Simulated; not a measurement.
# Na2Y (built on the sites of a database entry of LuAg2): from the cell to its phonons

Task: relax Na2Y (built on the sites of a database entry of LuAg2), then find its harmonic phonons.

Main program and level: unnamed code; DFT PBE+D3(BJ), scalar-relativistic, plane waves, PAW.

The structure was built from a prototype and need not be the compound's stable phase.

## 1. Starting point

The structure is tetragonal, space group I4/mmm (No. 139). Conventional cell: a = 3.875 Å, b = 3.875 Å, c = 9.644 Å, α = 90.00°, β = 90.00°, γ = 90.00°. Y has 10 Na at 3.18 to 3.20 Å nearest. Nearest to Na lie 5 Na at 3.16 to 3.25 Å and 5 Y at 3.18 to 3.20 Å. Farther neighbours are not listed.

## 2. Coarse relaxation

The start is far from rest, so a relaxation with loose tolerances brings it close first.

input.yaml reads:

```yaml
crystal:
  lattice:
    - [-1.93733, 1.93733, 4.82217]
    - [1.93733, -1.93733, 4.82217]
    - [1.93733, 1.93733, -4.82217]
  atoms:
    - { symbol: "Y", position: [0.0, 0.0, 0.0] }
    - { symbol: Na, position: [0.66838966, 0.66838966, 0.0] }
    - { symbol: Na, position: [0.33161034, 0.33161034, 0.0] }
kpoints:
  mp_grid: { grid: [8, 8, 8] }
hamiltonian:
  xc: pbe
  dispersion: d3bj
scf:
  occupations: { method: gaussian, width: 0.1 }
output:
  forces: true
  stress: true
  eigenvalues: true
relax:
  adjacent_minimum: "off"
  f_tol: 0.05
  max_steps: 80
  cell: { stress_tol: 0.5 }
```

Run with:

```bash
$ dft run input.yaml --threads 8 --pin off --max-ram 14336MiB --backend cpu --events-out ev --progress --plain --runs-dir out
```

Numbers of over 12 decimals in the logs are rounded to 6 here.

The log of the run:

```text
The last accepted step is kept in <dir> (removed where the run ends without a failure and the disk answers)
[...]
F+E_penalty+E_count = -6821.48728188 eV   max|allowed force component| = 1.432e-2 eV/Å   (the final SCF, on the basis selected at the relaxed cell)
  cell:  # Å, volume = 96.2015 Å³
    - [-1.678190, 1.678190, 8.539633]
    - [1.678190, -1.678190, 8.539633]
    - [1.678190, 1.678190, -8.539633]
  atoms:
    - { symbol: Y, position: [9.967773080070598e-19, 9.967773080070602e-19, 0] }
    - { symbol: Na, position: [0.666512, 0.666512, 0] }
    - { symbol: Na, position: [0.333488, 0.333488, 0] }
[key lines of the parts left out:]
SCF converged after 6 iterations
Free energy (F): -6821.487282 eV
Fermi energy:    4.827024 eV
P = ⅓ Tr σ = 0.0058 GPa (0.058 kbar)
```

Run time: 16 s. Hardware: 8 threads of Arm Neoverse V2, shared host; peak memory 0.5 GiB; 1.8 min of CPU time.

Relaxation path (22 of 25):

```csv
step,energy less that of the first step (eV),largest force component (eV/Å),pressure (GPa),volume (Å³)
1,0.0000,0.2751,7.91,72.40
2,-0.3223,0.1238,4.18,79.74
3,-0.4841,0.0801,2.13,85.30
4,-0.5742,0.0420,0.81,89.52
6,-0.6372,0.0144,-0.52,93.00
7,-0.6406,0.0103,0.40,89.33
8,-0.6423,0.0006,0.00,90.60
9*,-0.6785,0.0003,0.59,90.60
10,-0.7010,0.0056,0.36,91.71
11,-0.7304,0.0094,0.18,92.62
12,-0.7652,0.0501,0.12,92.72
14,-0.8351,0.0790,0.10,92.00
15,-0.8729,0.0064,0.25,91.14
16,-0.8902,0.0092,0.22,90.59
17,-0.6501,0.7744,2.27,89.60
18,-0.8912,0.0019,0.01,91.26
19*,-0.9402,0.0030,0.72,91.26
20,-0.9553,0.0046,0.54,92.28
22,-0.9895,0.0021,0.17,94.83
23,-0.9976,0.0030,0.05,95.86
24,-0.9982,0.0144,-0.02,96.20
25*,-0.9992,0.0143,0.01,96.20
```

Relaxation steps marked * repeat the geometry before them on a plane-wave basis chosen anew for their cell, so energy and pressure can jump there. Other such steps can lie between the rows shown. Relaxation step 17 was tried and not accepted.

Forces are held to the 16 operations that the run works with; a distortion that breaks them can't arise in this run.

```csv
cell as run,before,after,change
a (Å),5.546,8.863,+59.8 %
b (Å),5.546,8.863,+59.8 %
c (Å),5.546,8.863,+59.8 %
α (°),139.11,158.17,+13.7 %
β (°),139.11,158.17,+13.7 %
γ (°),59.21,31.06,-47.5 %
volume (Å³/atom),24.13,32.07,+32.9 %
```

The atoms that moved most (Å, as changes of fractional coordinates times the final cell):

```csv
atom,dx,dy,dz,length
Na3,0.000,0.000,0.032,0.032
Na2,0.000,0.000,-0.032,0.032
```

Final coordinates:

```xyz
3
Lattice="-1.6782 1.6782 8.5396 1.6782 -1.6782 8.5396 1.6782 1.6782 -8.5396" Properties=species:S:1:pos:R:3 pbc="T T T"
Y     0.0000    0.0000    0.0000
Na    0.0000    0.0000   11.3835
Na    0.0000    0.0000    5.6957
```

Numbers from this step:

```
pressure          : 0.005846 GPa
volume per atom   : 32.07 Å³
gap on the k-mesh : 0 eV
```

In this step the volume went from 24.13 to 32.07 Å³/atom.

## 3. Relaxation

Harmonic phonons are second derivatives at a point where the forces vanish, and they are wanted at zero stress, so atoms and cell are relaxed first.

input.yaml reads:

```yaml
crystal:
  lattice:
    - [-1.6781903445, 1.6781903445, 8.5396333351]
    - [1.6781903445, -1.6781903445, 8.5396333351]
    - [1.6781903445, 1.6781903445, -8.5396333351]
  atoms:
    - { symbol: "Y", position: [0.0, 0.0, 0.0] }
    - { symbol: Na, position: [0.6665123068, 0.6665123068, 0.0] }
    - { symbol: Na, position: [0.3334876932, 0.3334876932, 0.0] }
kpoints:
  mp_grid: { grid: [18, 18, 18] }
hamiltonian:
  xc: pbe
  dispersion: d3bj
scf:
  occupations: { method: gaussian, width: 0.1 }
output:
  forces: true
  stress: true
  eigenvalues: true
  write_density: true
  write_potential: true
  elf: true
  volumetric_format: npy
relax:
  adjacent_minimum: "off"
  f_tol: 0.005
  max_steps: 80
  cell: { stress_tol: 0.05 }
```

The log of the run:

```text
[...]
Crystal: 3 atoms, lattice volume = 96.201 Å³
Basis set: ecut = 420 eV, 1873 PW (Γ), FFT grids on a1−a2, a2, a1+a3, exchange–correlation on 64×120×48 points (8 copies of the dense FFT grid, shifted against one another)
Bands: 19, of which v1, the nominal top of the filled ones, is band 15 counted from 1 (14 counted from 0)
Symmetry: 16 space group operations
[...]
k-points: 480 of 5832
[...]
SCF iter   1: F=—  HF=-6821.493301 eV  |F-HF|=—  |Δ(HF+E_count)|=         —  Δρ=3.64e-3  dr2=7.97e-2  ethr=1.77e-3  ⟨swp⟩=5.2  Hψ=38770  notcnv=0
[...]
SCF iter   7: F=-6821.485618 eV  HF=-6821.485618 eV  |F-HF|=1.63e-8  |Δ(HF+E_count)|=   1.07e-7  Δρ=5.15e-6  dr2=5.79e-8  ethr=3.45e-10  ⟨swp⟩=8.9  Hψ=52668  notcnv=0
SCF 1 converged in 7 iterations: F = -6821.485618 eV  dr2 = 5.79e-8
  Residual-converged pass: ⟨swp⟩=1.0  Hψ=11044  notcnv=0  max |occ|·‖R‖ = 7.0e-9 eV (tolerance 1.0e-8 eV)  dr2=5.79e-8  dr2_onsite=1.98e-10  max |Δocc| = 2.4e-10
[...]
relax step   1: F+E_penalty+E_count = -6821.48561762 eV  Δ(F+E_penalty+E_count) = +0.000e0 eV  max|allowed force component| = 1.598e-2 eV/Å  Δτ_max = 0.0000 Å  P = -0.074 GPa  Ω = 96.201 Å³  (7 SCF iters, dr2 threshold 1.00e-7 eV, accepted)
Crystal: 3 atoms, lattice volume = 96.002 Å³
Basis set: ecut = 420 eV, 1865 PW (Γ), FFT grids on a1−a2, a2, a1+a3, exchange–correlation on 64×120×48 points (8 copies of the dense FFT grid, shifted against one another)
[...]
SCF iter   5: F=-6821.485909 eV  HF=-6821.485909 eV  |F-HF|=1.66e-8  |Δ(HF+E_count)|=   3.74e-8  Δρ=4.01e-6  dr2=2.34e-8  ethr=1.35e-10  ⟨swp⟩=7.1  Hψ=52630  notcnv=0
SCF 2 converged in 5 iterations: F = -6821.485909 eV  dr2 = 2.34e-8
relax step   2: F+E_penalty+E_count = -6821.48590926 eV  Δ(F+E_penalty+E_count) = -2.916e-4 eV  max|allowed force component| = 8.758e-3 eV/Å  Δτ_max = 0.0039 Å  P = -0.023 GPa  Ω = 96.002 Å³  energy of the carried Pulay correction = +3.234e-6 eV  (5 SCF iters, dr2 threshold 3.92e-8 eV, accepted)
Crystal: 3 atoms, lattice volume = 95.902 Å³
[...]
SCF iter   6: F=-6821.486149 eV  HF=-6821.486149 eV  |F-HF|=2.35e-9  |Δ(HF+E_count)|=   1.83e-8  Δρ=1.90e-6  dr2=6.27e-9  ethr=3.64e-11  ⟨swp⟩=5.8  Hψ=53890  notcnv=0
SCF 3 converged in 6 iterations: F = -6821.486149 eV  dr2 = 6.27e-9
relax step   3: F+E_penalty+E_count = -6821.48614936 eV  Δ(F+E_penalty+E_count) = -2.401e-4 eV  max|allowed force component| = 3.515e-3 eV/Å  Δτ_max = 0.0086 Å  P = +0.027 GPa  Ω = 95.902 Å³  energy of the carried Pulay correction = +4.854e-6 eV  (6 SCF iters, dr2 threshold 1.06e-8 eV, accepted)
[...]
relax step   4: F+E_penalty+E_count = -6821.48618740 eV  Δ(F+E_penalty+E_count) = -3.803e-5 eV  max|allowed force component| = 2.596e-4 eV/Å  Δτ_max = 0.0008 Å  P = +0.012 GPa  Ω = 95.971 Å³  energy of the carried Pulay correction = +3.736e-6 eV  (5 SCF iters, dr2 threshold 1.17e-8 eV, accepted)
[...]
SCF iter   5: F=-6821.486184 eV  HF=-6821.486184 eV  |F-HF|=1.82e-12  |Δ(HF+E_count)|=  2.91e-11  Δρ=7.34e-8  dr2=7.79e-12  ethr=1.00e-12  ⟨swp⟩=5.0  Hψ=33614  notcnv=0
SCF 5 converged in 5 iterations: F = -6821.486184 eV  dr2 = 7.79e-12
relax step   5: F+E_penalty+E_count = -6821.48618434 eV  Δ(F+E_penalty+E_count) = +3.059e-6 eV  max|allowed force component| = 2.568e-4 eV/Å  Δτ_max = 0.0000 Å  P = +0.012 GPa  Ω = 95.971 Å³  stress off target by 2.94e-2 GPa  SCF on the basis re-selected at this cell (its energy is not comparable with the rows above)  (5 SCF iters)
basis re-selected at this cell: Δ(F+E_penalty+E_count) = +3.059e-6 eV, ΔP = +0.000 GPa vs the last step (what re-selecting the basis moved, of the pressure what is left beyond the Pulay correction that the steps carried, after the strain that the cell walked since its last selection, with what the two solves' SCF thresholds leave and, on support functions, any second-order correction that the steps lacked; it is no m [...]
SCF converged after 5 iterations
Free energy (F): -6821.486184 eV
[...]
Internal energy: -6821.471389 eV  (E = F + TS)
E sigma→0 (E₀):  -6821.478786 eV
Entropy (-TS):   -0.014796 eV (-4.932 meV/atom)
Fermi energy:    4.865622 eV
[...]
--- Forces (eV/Å), atoms counted from 1 ---
  atom   1  Y      0.00000000     0.00000000     0.00000000
  atom   2  Na     0.00000000     0.00000000    -0.00025682
  atom   3  Na    -0.00000000     0.00000000     0.00025682
  max |Σ_I F_I| component: 1.30e-18 eV/Å
--- Stress (GPa, compression-positive) ---
        0.003038       0.000000      -0.000000
        0.000000       0.003038       0.000000
       -0.000000       0.000000       0.029423
  P = ⅓ Tr σ = 0.0118 GPa (0.118 kbar)
--- Band table (eV; the first three rows and the last of 480) ---
  k-point 0: bands = [... 11 lower, -17.9880, 0.7447, 2.6825, 3.2711, 4.5598, 5.5544, 8.2600, 8.2600]
  k-point 1: bands = [... 11 lower, -18.0031, 0.8497, 2.7839, 3.3209, 4.6414, 5.6132, 8.0150, 8.1146]
  k-point 2: bands = [... 11 lower, -18.0461, 1.1564, 3.0837, 3.4655, 4.8828, 5.7843, 7.6861, 7.7340]
  k-point 479: bands = [... 11 lower, -17.9880, 1.0062, 1.7878, 4.1786, 4.5595, 5.4999, 8.2610, 8.2610]
--- Relaxed structure (4 steps of the walk, 4 accepted, 1 SCFs on fresh bases) ---
[...]
cell:  # Å, volume = 95.9712 Å³
    - [-1.671810, 1.671810, 8.584339]
    - [1.671810, -1.671810, 8.584339]
    - [1.671810, 1.671810, -8.584339]
  atoms:
    - { symbol: Y, position: [0, 0, 0] }
    - { symbol: Na, position: [0.665825, 0.665825, 0] }
    - { symbol: Na, position: [0.334175, 0.334175, 0] }
```

Elapsed: 27 s, on 8 threads; peak memory 1 GiB.

Step by step:

```csv
step,energy less that of the first step (eV),largest force component (eV/Å),pressure (GPa),volume (Å³)
1,0.0000,0.0160,-0.07,96.20
2,-0.0003,0.0088,-0.02,96.00
3,-0.0005,0.0035,0.03,95.90
4,-0.0006,0.0003,0.01,95.97
5*,-0.0006,0.0003,0.01,95.97
```

Relaxation steps marked * repeat the geometry before them on a plane-wave basis chosen anew for their cell, so energy and pressure can jump there.

Forces are held to the 16 operations that the run works with; a distortion that breaks them can't arise in this run.

```csv
"conventional cell, symmetrised",before,after,change
a (Å),3.356,3.344,-0.4 %
b (Å),3.356,3.344,-0.4 %
c (Å),17.079,17.169,+0.5 %
volume (Å³/atom),32.07,31.99,-0.2 %
```

The atoms that moved most (Å, as changes of fractional coordinates times the final cell):

```csv
atom,dx,dy,dz,length
Na2,0.000,0.000,-0.012,0.012
Na3,0.000,0.000,0.012,0.012
```

The relaxed structure:

```
Y Na
1.0
    -1.67181    1.67181    8.58434
     1.67181   -1.67181    8.58434
     1.67181    1.67181   -8.58434
Y Na
1 2
Cartesian
  0.0000 0.0000 0.0000
  0.0000 0.0000 11.4313
  0.0000 0.0000 5.7373
```

This step gave:

```
pressure        : 0.01183 GPa
volume per atom : 31.99 Å³
```

ELF in the ab plane of the cell as run, not the conventional one, at fractional z = 0.000, with atoms of Y and Na within 0.2 Å of it. It is the smooth field of the valence electrons, not physical close to the nuclei.

Values, 13 rows by 16 columns, each cell a mean:
```
0.66 0.78 0.52 0.14 0.32 0.24 0.09 0.10 0.21 0.33 0.36 0.42 0.42 0.21 0.21 0.68
0.54 0.79 0.81 0.38 0.17 0.30 0.09 0.09 0.13 0.11 0.29 0.45 0.48 0.44 0.25 0.15
0.16 0.28 0.53 0.47 0.18 0.28 0.28 0.11 0.46 0.43 0.17 0.20 0.42 0.48 0.46 0.33
0.36 0.26 0.18 0.19 0.17 0.22 0.45 0.30 0.23 0.51 0.44 0.28 0.14 0.39 0.46 0.42
0.19 0.18 0.27 0.33 0.30 0.31 0.45 0.59 0.34 0.25 0.41 0.43 0.33 0.12 0.36 0.35
0.15 0.05 0.07 0.15 0.39 0.54 0.56 0.61 0.66 0.43 0.20 0.44 0.57 0.24 0.12 0.33
0.28 0.07 0.22 0.39 0.20 0.30 0.61 0.65 0.64 0.64 0.51 0.19 0.23 0.26 0.06 0.17
0.30 0.25 0.10 0.49 0.51 0.35 0.22 0.57 0.64 0.55 0.50 0.47 0.29 0.11 0.05 0.09
0.32 0.42 0.26 0.14 0.45 0.35 0.41 0.18 0.50 0.51 0.31 0.23 0.26 0.30 0.26 0.23
0.41 0.46 0.46 0.29 0.13 0.40 0.51 0.45 0.14 0.42 0.29 0.16 0.23 0.21 0.18 0.30
0.20 0.39 0.48 0.47 0.35 0.13 0.24 0.43 0.20 0.14 0.33 0.17 0.38 0.67 0.52 0.20
0.37 0.14 0.34 0.47 0.46 0.40 0.21 0.09 0.07 0.05 0.22 0.26 0.19 0.69 0.82 0.74
0.71 0.50 0.13 0.33 0.42 0.34 0.31 0.29 0.19 0.12 0.19 0.36 0.22 0.23 0.74 0.65
```
Columns run along a (8.9 Å), rows up along b (8.9 Å). Atoms in or near the plane, at fractional coordinates: Y at (0.00, 0.00), Na at (0.67, 0.67), Na at (0.33, 0.33).

Electrostatic potential energy in the ab plane of the cell as run, not the conventional one, at fractional z = 0.000, with atoms of Y and Na within 0.2 Å of it. With pseudopotentials it is smooth inside the atoms' cores, unlike the true potential.

Ten even steps from '_' (-56 eV) to '@' (8 eV), each cell a mean:
```
____..++%%@@@@@@@@@@@@@@@@@@@@@@@@@@@@@@@@@@%%==..
..____::**%%@@@@@@@@@@@@@@@@@@@@@@@@@@@@@@@@@@%%++
++::....==##@@@@@@@@@@@@@@@@@@@@@@@@@@@@@@@@@@@@%%
%%**==--==**%%@@@@@@@@%%%%%%%%@@@@@@@@@@@@@@@@@@@@
@@%%##**++**%%@@@@@@@@@@%%****%%@@@@@@@@@@@@@@@@@@
@@@@@@%%####%%%%@@@@@@@@%%**::--##%%@@@@@@@@@@@@@@
@@@@@@@@@@%%%%@@@@@@@@@@@@%%--__..**%%@@@@@@@@@@@@
@@@@@@@@@@@@@@@@@@@@@@@@@@@@##..__..**%%@@@@@@@@@@
@@@@@@@@@@@@@@@@@@@@@@@@@@@@@@##..__..##@@@@@@@@@@
@@@@@@@@@@@@@@@@@@@@@@@@@@@@@@@@##::__--%%@@@@@@@@
@@@@@@@@@@@@@@@@@@@@@@@@@@@@@@@@@@%%++==**%%@@@@@@
@@@@@@%%%%%%@@@@@@@@@@@@@@@@@@@@@@@@%%####%%@@@@@@
@@@@@@%%##****%%@@@@@@@@@@@@@@@@@@@@@@@@%%%%@@@@@@
@@@@@@@@%%++::==##@@@@@@@@@@@@@@@@@@@@@@@@@@@@@@@@
@@@@@@@@@@##..__::##@@@@@@@@@@@@@@@@@@@@@@@@@@@@@@
@@@@@@@@@@%%**____::##@@@@@@@@@@@@@@@@@@@@@@@@@@@@
@@@@@@@@@@@@%%++____::##@@@@@@@@@@@@@@@@@@@@@@@@@@
@@@@@@@@@@@@@@%%**..__++%%@@@@@@@@@@%%%%%%%%@@@@@@
@@@@@@@@@@@@@@@@%%##====##@@@@@@@@@@%%######%%@@@@
@@@@@@@@@@@@@@@@@@@@%%####%%@@@@@@@@%%##++==++##%%
%%@@@@@@@@@@@@@@@@@@@@@@%%%%@@@@@@@@@@%%++::::--**
++%%@@@@@@@@@@@@@@@@@@@@@@@@@@@@@@@@@@%%##--..__::
..++%%@@@@@@@@@@@@@@@@@@@@@@@@@@@@@@@@@@%%**::____
__..++%%@@@@@@@@@@@@@@@@@@@@@@@@@@@@@@@@@@%%++..__
```
Columns run along a (8.9 Å; values clipped at the 3rd and 97th percentile), rows up along b (8.9 Å). Atoms in or near the plane, at fractional coordinates: Y at (0.00, 0.00), Na at (0.67, 0.67), Na at (0.33, 0.33).

Valence density in the ab plane of the cell as run, not the conventional one, at fractional z = 0.000, with atoms of Y and Na within 0.2 Å of it. It is the smooth field of the valence electrons, not physical close to the nuclei.

Ten steps, logarithmic in the rise over the least value, from '_' (0 e/Å³) to '@' (18 e/Å³), each cell a mean:
```
****++--..__________________________________..==**
******++::____________________________________..==
--++**++==::____________________________________..
..--==++==--..__________......____________________
____::------..__________::====::__________________
______..::::....________..==####==________________
__________......__________::##@@%%++..____________
____________________________==%%@@@@++____________
______________________________==%%@@%%==__________
________________________________==##%%##::________
__________________________________--****==..______
______......________________________..----..______
________::++==::________________________....______
________::++##**--________________________________
__________--%%@@%%==______________________________
____________++@@@@%%==____________________________
____________..++@@@@##--__________________________
______________..++%%%%**..__________......________
________________..==****--__________..::::::..____
____________________::--::..________..::--==--::__
..______________________....__________..--++++++--
--..____________________________________::++****++
**==..__________________________________..--++****
****--..__________________________________..==****
```
Columns run along a (8.9 Å), rows up along b (8.9 Å). Atoms in or near the plane, at fractional coordinates: Y at (0.00, 0.00), Na at (0.67, 0.67), Na at (0.33, 0.33).

In this step the volume went from 32.07 to 31.99 Å³/atom.

(Part 1 of 2 ends here.)

[Logs are printed without paths, hosts, clocks, repeated set-up lines and the standing remarks that a program may print on its own settings, such as how far it seeks lower states.]

[Hosts, paths, dates, database ids (printed as entryN), source tags and the programs' standing remarks are cut or masked in the printed files.]
